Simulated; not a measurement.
## GaSb monolayer: modes against uniaxial strain along the armchair direction, normal to a, with the width clamped

Aim: how do the optical modes of GaSb monolayer shift and split under this strain?

Main program and level: unnamed code; DFT LDA, scalar-relativistic, plane waves, PAW; PAW set soft_1.

Most raw output is cut from this account.

## (1) The structure

The cell holds 2 atoms: 1 Ga and 1 Sb. Cell: a = 4.400 Å, b = 4.400 Å, c = 25.200 Å, α = 90.0°, β = 90.0°, γ = 120.0°. Vacuum lies along c. The height across the vacuum is the one that the program set for its solve, not the one typed.

Coordinates:

```cif
data_structure
_symmetry_space_group_name_H-M 'P 1'
_symmetry_Int_Tables_number 1
_cell_length_a 4.4000
_cell_length_b 4.4000
_cell_length_c 25.2000
_cell_angle_alpha 90.000
_cell_angle_beta 90.000
_cell_angle_gamma 120.000
_cell_volume 422.51
loop_
_atom_site_label
_atom_site_type_symbol
_atom_site_fract_x
_atom_site_fract_y
_atom_site_fract_z
_atom_site_occupancy
Ga1 Ga 0.33333 0.66667 0.41071 1
Sb2 Sb 0.66667 0.33333 0.38294 1
```

## (2) Bringing the structure to rest

Harmonic phonons are second derivatives at a point where the forces vanish, and they are wanted at zero stress, so atoms and cell are relaxed first. The program lengthens the typed cell of 20.0 Å along the normal to 25.2 Å, as its cut-off of the electrostatics needs, and moves no atom.

The input, input.yaml:

```yaml
crystal:
  lattice:
    - [4.4, 0.0, 0.0]
    - [-2.2, 3.81051, 0.0]
    - [0.0, 0.0, 20.0]
  atoms:
    - { symbol: Ga, position: [0.333333, 0.666667, 0.5175] }
    - { symbol: Sb, position: [0.666667, 0.333333, 0.4825] }
  periodic: [true, true, false]
kpoints:
  mp_grid: { grid: [9, 9, 1] }
hamiltonian:
  xc: lda
  pseudopotentials: { kind: paw, paw: { folder: soft_1 }, xc_functional: pbe }
scf:
  occupations: { method: gaussian, width: 0.02 }
output:
  forces: true
  stress: true
  eigenvalues: true
relax:
  adjacent_minimum: "off"
  f_tol: 0.005
  max_steps: 80
  cell: { stress_2d_tol: 0.02 }
```

Started as:

```sh
> dft run input.yaml --threads 4 --pin off --max-ram 16384MiB --backend cpu --events-out ev --progress --plain --runs-dir out
```

Run time: 19 s. Hardware: 4 threads of Arm Neoverse V1, shared host; peak memory 0.63 GiB.

Relaxation path:

```tsv
step	energy less that of the first step (eV)	largest force component (eV/Å)	volume (Å³)
1	0.0000	0.2850	422.51
2	-0.0557	0.1088	407.25
3	-0.0657	0.0598	398.94
4	-0.0666	0.0054	397.64
5	-0.0666	0.0026	397.71
6*	-0.0663	0.0026	397.71
```

Relaxation steps marked * repeat the geometry before them on a plane-wave basis chosen anew for their cell, so energy and pressure can jump there.

Forces are held to the 6 operations that the run works with; a distortion that breaks them can't arise in this run.

```tsv
cell as run	before	after	change
a (Å)	4.400	4.269	-3.0 %
b (Å)	4.400	4.269	-3.0 %
```

The atoms that moved most (Å, along periodic axes as changes of fractional coordinates times the final cell, across vacuum about the mean position):

```tsv
atom	dx	dy	dz	length
Ga1	0.000	0.000	-0.024	0.024
Sb2	0.000	0.000	0.024	0.024
```

Final coordinates:

```xyz
2
Lattice="4.2689 0.0000 0.0000 -2.1345 3.6970 0.0000 0.0000 0.0000 25.2000" Properties=species:S:1:pos:R:3
Ga    0.0000    2.4647   10.3257
Sb    2.1345    1.2323    9.6743
```

Numbers from this step:

* gap on the k-mesh: 1.016 eV
* area per atom: 7.891 Å²

The relaxation ends with a largest force component of 0.0026 eV/Å.

## (3) Tight relaxation

Phonons need small forces and stress, so the relaxation is finished with tight tolerances on 9×9×1 k points.

The input, input.yaml:

```yaml
crystal:
  lattice:
    - [4.2689073583, 0.0, 0.0]
    - [-2.1344536791, 3.6969822187, 0.0]
    - [0.0, 0.0, 25.2]
  atoms:
    - { symbol: Ga, position: [0.3333333333, 0.6666666667, 0.4097496447] }
    - { symbol: Sb, position: [0.6666666667, 0.3333333333, 0.383901149] }
  periodic: [true, true, false]
kpoints:
  mp_grid: { grid: [9, 9, 1] }
hamiltonian:
  xc: lda
  pseudopotentials: { kind: paw, paw: { folder: soft_1 }, xc_functional: pbe }
scf:
  occupations: { method: fixed }
output:
  forces: true
  stress: true
  eigenvalues: true
  write_density: true
  write_potential: true
  elf: true
  volumetric_format: npy
relax:
  adjacent_minimum: "off"
  f_tol: 0.001
  max_steps: 60
  cell: { stress_2d_tol: 0.002 }
```

Run time: 11 s. Hardware: 4 threads; peak memory 0.61 GiB.

Little changed from the start: no atom moved by 0.005 Å and no cell edge by 0.1 %.

This step gave:

```
gap on the k-mesh : 1.017 eV
area per atom     : 7.89 Å²
```

Electrostatic potential energy in the ac plane at fractional y = 0.333, with atoms of Sb within 0.2 Å of it. With pseudopotentials it is smooth inside the atoms' cores, unlike the true potential.

Ten even steps from '_' (-19 eV) to '@' (0 eV), each cell a mean:
```
@@@@@@@@@@@@@@@@@@@@@@@@@@@@
@@@@@@@@@@@@@@@@@@@@@@@@@@@@
@@@@@@@@@@@@@@@@@@@@@@@@@@@@
@@@@@@@@@@@@@@@@@@@@@@@@@@@@
@@@@@@@@@@@@@@@@@@@@@@@@@@@@
@@@@@@@@@@@@@@@@@@@@@@@@@@@@
@@@@@@@@@@@@@@@@@@@@@@@@@@@@
@@@@@@@@@@@@@@@@@@@@@@@@@@@@
@@@@@@@@@@@@@@@@@@@@@@@@@@@@
@@@@@@@@@@@@@@@@@@@@@@@@@@@@
@@@@@@@@@@@@@@@@@@@@@@@@@@@@
@@@@@@@@@@@@@@@@@@@@@@@@@@@@
@@@@@@@@@@@@@@@@@@@@@@@@@@@@
%%%%##%%%%%%##**++==++++##%%
##########++..____________==
%%@@@@@@%%##++--::....::==##
@@@@@@@@@@@@@@@@@@@@@@@@@@@@
@@@@@@@@@@@@@@@@@@@@@@@@@@@@
@@@@@@@@@@@@@@@@@@@@@@@@@@@@
@@@@@@@@@@@@@@@@@@@@@@@@@@@@
@@@@@@@@@@@@@@@@@@@@@@@@@@@@
@@@@@@@@@@@@@@@@@@@@@@@@@@@@
@@@@@@@@@@@@@@@@@@@@@@@@@@@@
@@@@@@@@@@@@@@@@@@@@@@@@@@@@
```
Columns run along a (4.3 Å; values clipped at the 3rd and 97th percentile), rows up along c (25.2 Å). Atoms in or near the plane, at fractional coordinates: Sb at (0.67, 0.38).

ELF in the ac plane at fractional y = 0.333, with atoms of Sb within 0.2 Å of it. It is the smooth field of the valence electrons, not physical close to the nuclei.

Ten even steps from '0' (0.00) to '9' (0.73), each cell a mean:
```
00000000000000
00000000000000
00000000000000
00000000000000
00000000000000
00000000000000
00000000000000
00000000000000
00000000000000
00000000000000
00000000000000
00000000000000
22222233444332
65456776666677
75446763111257
52124787655788
20001478999975
00000012233210
00000000000000
00000000000000
00000000000000
00000000000000
00000000000000
00000000000000
```
Columns run along a (4.3 Å), rows up along c (25.2 Å). Atoms in or near the plane, at fractional coordinates: Sb at (0.67, 0.38).

Valence density in the ac plane at fractional y = 0.333, with atoms of Sb within 0.2 Å of it. It is the smooth field of the valence electrons, not physical close to the nuclei.

Ten steps, logarithmic in the rise over the least value, from '_' (0.00 × 1e0 e/Å³) to '@' (9.88 × 1e0 e/Å³), each cell a mean:
```
____________________________
____________________________
____________________________
____________________________
____________________________
____________________________
____________________________
____________________________
____________________________
____________________________
____________________________
____________________________
____________________________
............::::------::::..
::::..::::--==**@@@@@@##==--
..______....::==**##**==--::
____________________________
____________________________
____________________________
____________________________
____________________________
____________________________
____________________________
____________________________
```
Columns run along a (4.3 Å), rows up along c (25.2 Å). Atoms in or near the plane, at fractional coordinates: Sb at (0.67, 0.38).

The largest force component left is 0.69 meV/Å, within the tolerances set.

## (4) Modes at rest

The force constants come from the linear response of the density to a displacement.

The modes at rest are the reference of the series.

input.yaml, the sections that differ from step 3:

```yaml
crystal:
  lattice:
    - [4.2686047967, 0.0, 0.0]
    - [-2.1343023983, 3.6967201926, 0.0]
    - [0.0, 0.0, 25.2]
  atoms:
    - { symbol: Ga, position: [0.3333333333, 0.6666666667, 0.4097773206] }
    - { symbol: Sb, position: [0.6666666667, 0.3333333333, 0.3838734731] }
  periodic: [true, true, false]
output:
  eigenvalues: true
phonons:
  method: dfpt
# kpoints, hamiltonian, scf: as in step 3
# relax: removed
```

Run time: 26 s. Hardware: 4 threads; peak memory 1 GiB.

This step gave:

```yaml
sum_rule_residual_before_enforcement: 2.08e-4 eV/Å²
point_group: 3m
highest_optical_mode_at_the_zone_centre_no_lo_to_term: 244.7 cm⁻¹
lowest_optical_zone_centre_mode: 127.0 cm⁻¹
```

Without the LO-TO term. Patterns of degenerate modes are one choice out of their space. The modes at Γ (shares of kinetic energy by element, %):

```tsv
mode	frequency (cm⁻¹)	symmetry	Ga %	Sb %
1	0.0	acoustic	36	64
2	0.0	acoustic	36	64
3	0.0	acoustic	36	64
4	127.0	A1	64	36
5	244.7	E	64	36
6	244.7	E	64	36
```

Displacements in mode 4 (127.0 cm⁻¹), the largest set to 1:
```
Ga1  0.00  0.00  1.00
Sb2  0.00  0.00 -0.57
```

Displacements in mode 5 (244.7 cm⁻¹), the largest set to 1:
```
Ga1  0.00  1.00  0.00
Sb2  0.00 -0.57  0.00
```

Before it was imposed, the acoustic sum rule was missed by 2.1e-4 eV/Å². Small misses are needed for a sound result but don't prove that mesh and cutoff are converged. The lowest optical mode is real, 127 cm⁻¹.

## (5) Relaxation of a member: uniaxial strain of +5 % along the armchair direction, normal to a, with the width clamped

The cell takes a uniaxial strain of +5 % along the armchair direction, normal to a, with the width clamped. The cell is held, and the atoms relax in it.

input.yaml, the sections that differ from step 4:

```yaml
crystal:
  lattice:
    - [4.2686047967, 0.0, 0.0]
    - [-2.1343023983, 3.8815562022, 0.0]
    - [0.0, 0.0, 25.2]
  atoms:
    - { symbol: Ga, position: [0.3353242183, 0.6706484366, 0.4089582775] }
    - { symbol: Sb, position: [0.6646757817, 0.3293515634, 0.3846925162] }
  periodic: [true, true, false]
scf:
  occupations: { method: gaussian, width: 0.02 }
output:
  forces: true
  stress: true
  eigenvalues: true
relax:
  adjacent_minimum: "off"
  f_tol: 0.001
  max_steps: 60
# kpoints, hamiltonian: as in step 4
# phonons: removed
```

Elapsed: 21 s, on 4 threads; peak memory 0.69 GiB.

Hardly anything moved in the relaxation; the energy changed by under 0.2 meV an atom.

Numbers from this step:

```
gap on the k-mesh : 0.4317 eV
area per atom     : 8.284 Å²
```

The largest force component left is 0.14 meV/Å.

## (6) Zone-centre modes of the member: uniaxial strain of +5 % along the armchair direction, normal to a, with the width clamped

The zone-centre modes follow for uniaxial strain of +5 % along the armchair direction, normal to a, with the width clamped.

input.yaml, the sections that differ from step 5:

```yaml
crystal:
  lattice:
    - [4.2686047967, 0.0, 0.0]
    - [-2.1343023983, 3.8815562022, 0.0]
    - [0.0, 0.0, 25.2]
  atoms:
    - { symbol: Ga, position: [0.3357163337, 0.6714326674, 0.4088017545] }
    - { symbol: Sb, position: [0.6642836663, 0.3285673326, 0.3848490392] }
  periodic: [true, true, false]
scf:
  occupations: { method: fixed }
output:
  eigenvalues: true
phonons:
  method: dfpt
# kpoints, hamiltonian: as in step 5
# relax: removed
```

It took 36 s on 4 threads; peak memory 1.1 GiB; 2.3 min of CPU time.

Numbers from this step:

| Item | Value |
| --- | --- |
| sum-rule residual before enforcement | 2.57e-4 eV/Å² |
| point group | m |
| highest optical mode at the zone centre (no LO-TO term) | 228.2 cm⁻¹ |
| lowest optical zone-centre mode | 120.5 cm⁻¹ |

Without the LO-TO term. Patterns of degenerate modes are one choice out of their space. The modes at Γ (shares of kinetic energy by element, %):

```tsv
mode	frequency (cm⁻¹)	symmetry	Ga %	Sb %
1	0.0	acoustic	36	64
2	0.0	acoustic	36	64
3	0.0	acoustic	36	64
4	120.5	A'	64	36
5	221.5	A'	64	36
6	228.2	A''	64	36
```

The lowest optical mode is real, 120 cm⁻¹, and the highest lies at 228.2 cm⁻¹.

Between step 4 and this run (strain 5 %) the value for the highest optical mode at the zone centre (no LO-TO term) moves from 245 cm⁻¹ to 228 cm⁻¹ (-7 %).

## (7) Relaxation of a member: uniaxial strain of -3 % along the armchair direction, normal to a, with the width clamped

The cell takes a uniaxial strain of -3 % along the armchair direction, normal to a, with the width clamped. The cell is held, and the atoms relax in it.

input.yaml, the sections that differ from step 6:

```yaml
crystal:
  lattice:
    - [4.2686047967, 0.0, 0.0]
    - [-2.1343023983, 3.5858185869, 0.0]
    - [0.0, 0.0, 25.2]
  atoms:
    - { symbol: Ga, position: [0.332094196, 0.664188392, 0.4102854513] }
    - { symbol: Sb, position: [0.667905804, 0.335811608, 0.3833653424] }
  periodic: [true, true, false]
scf:
  occupations: { method: gaussian, width: 0.02 }
output:
  forces: true
  stress: true
  eigenvalues: true
relax:
  adjacent_minimum: "off"
  f_tol: 0.001
  max_steps: 60
# kpoints, hamiltonian: as in step 6
# phonons: removed
```

It took 20 s on 4 threads; peak memory 0.66 GiB.

The steps of the relaxation:

```tsv
step	energy less that of the first step (eV)	largest force component (eV/Å)
1	0.0000	0.1083
2	-0.0008	0.0272
3	-0.0008	0.0002
4	-0.0008	0.0002
```

The run keeps the 2 symmetry operations that it works with, so distortions that break them were not tested.

The relaxed structure:

```
Ga Sb
1.0
     4.26860    0.00000    0.00000
    -2.13430    3.58582    0.00000
     0.00000    0.00000   25.20000
Ga Sb
1 1
Direct
  0.33141 0.66283 0.41057
  0.66859 0.33717 0.38308
```

This step gave:

```yaml
gap_on_the_k_mesh: 0.9748 eV
area_per_atom: 7.653 Å²
```

The largest force component left is 0.22 meV/Å.

## (8) Zone-centre modes of the member: uniaxial strain of -3 % along the armchair direction, normal to a, with the width clamped

The zone-centre modes follow for uniaxial strain of -3 % along the armchair direction, normal to a, with the width clamped.

input.yaml, the sections that differ from step 7:

```yaml
crystal:
  lattice:
    - [4.2686047967, 0.0, 0.0]
    - [-2.1343023983, 3.5858185869, 0.0]
    - [0.0, 0.0, 25.2]
  atoms:
    - { symbol: Ga, position: [0.3314130266, 0.6628260532, 0.4105660704] }
    - { symbol: Sb, position: [0.6685869734, 0.3371739468, 0.3830847233] }
  periodic: [true, true, false]
scf:
  occupations: { method: fixed }
output:
  eigenvalues: true
phonons:
  method: dfpt
# kpoints, hamiltonian: as in step 7
# relax: removed
```

It took 32 s on 4 threads; peak memory 1 GiB; 2 min of CPU time.

Numbers from this step:

* sum-rule residual before enforcement: 8.16e-5 eV/Å²
* highest optical mode at the zone centre (no LO-TO term): 255.2 cm⁻¹
* lowest optical zone-centre mode: 133.2 cm⁻¹

Without the LO-TO term. Patterns of degenerate modes are one choice out of their space. The modes at Γ (shares of kinetic energy by element, %):

```tsv
mode	frequency (cm⁻¹)	symmetry	Ga %	Sb %
1	0.0	acoustic	36	64
2	0.0	acoustic	36	64
3	0.0	acoustic	36	64
4	133.2	A'	64	36
5	253.8	A''	64	36
6	255.2	A'	64	36
```

The lowest optical mode is real, 133 cm⁻¹, and the highest lies at 255.2 cm⁻¹.

Between step 4 and this run (strain -3 %) the value for the highest optical mode at the zone centre (no LO-TO term) moves from 245 cm⁻¹ to 255 cm⁻¹ (+4 %).

## (9) The series together

The members are set side by side, also those not shown above.

Energies are extrapolated to zero smearing, and E0 is that at rest; the cell is clamped and the atoms are relaxed. State of the crystal along the series:

```tsv
strain (%)	E - E0 (meV/atom)	gap on mesh (eV)
-3	9.907	0.9748
-2	4.361	1.077
-1	1.078	1.049
0	0	1.017
1	1.058	0.8996
2	4.179	0.7783
3	9.287	0.6582
4	16.29	0.5425
5	25.11	0.4317
```

Optical modes are counted from below at rest and tracked from member to member by their patterns, and modes that stay within 0.3 cm⁻¹ of each other stand once; labels, where given, are those at rest, then, where named, those of the strained cell; the cell is clamped and the atoms are relaxed. Optical modes along the series:

```tsv
strain (%)	optical mode 1 A1 to A' (cm⁻¹)	optical mode 2 E to A' single part (cm⁻¹)	optical mode 3 E to A'' single part (cm⁻¹)
-3	133.2	255.2	253.8
-2	131	252	250.8
-1	128.9	248.5	247.8
0	127	244.7	244.7
1	125.3	240.6	241.5
2	123.8	236.2	238.2
3	122.5	231.6	234.9
4	121.4	226.6	231.5
5	120.5	221.5	228.2
```

Value and slope at zero strain of a cubic (a lower polynomial where under five rows exist) through the rows within 2 % of rest. Slopes at rest:

```tsv
mode	frequency (cm⁻¹)	shift per percent of strain (cm⁻¹)
optical mode 1 A1 to A'	127	-1.81
optical mode 2 E to A' single part	244.7	-3.96
optical mode 3 E to A'' single part	244.7	-3.17
```

## (10) Summary of results

```
members                                                          : 9
highest optical mode at the zone centre (no LO-TO term), at rest : 244.7 cm⁻¹
optical mode 1 A1 to A', shift per percent                       : -1.81 cm⁻¹
optical mode 2 E to A' single part, shift per percent            : -3.96 cm⁻¹
optical mode 3 E to A'' single part, shift per percent           : -3.17 cm⁻¹
```

**Reading.** The strain lowers the symmetry: the level at 244.7 cm⁻¹ splits, into 221.5 and 228.2 cm⁻¹ at +5 %. The fastest shift in the table of slopes is -4.0 cm⁻¹ for each percent (optical mode 2 E to A' single part). The width is clamped, so the contraction across the strain that a free sheet shows is left out. These are harmonic frequencies at zero temperature: anharmonic shifts, linewidths and thermal expansion are left out. Spin-orbit coupling is left out, which can matter for the heavy elements here. The starting cell was built on a prototype and not taken from a measurement. The PAW files were made for PBE; the program adapts parts of them to the functional of the run, but their partial waves stay those of PBE, an approximation that was not tested in this session. Only the zone centre was solved, so an instability at another wavevector cannot show here. In a sheet the LO-TO splitting vanishes at the zone centre, so no such term is missing here.

[Logs are printed without paths, hosts, clocks, repeated set-up lines and the standing remarks that a program may print on its own settings, such as how far it seeks lower states.]

[Hosts, paths, dates, database ids (printed as entryN), source tags and the programs' standing remarks are cut or masked in the printed files.]
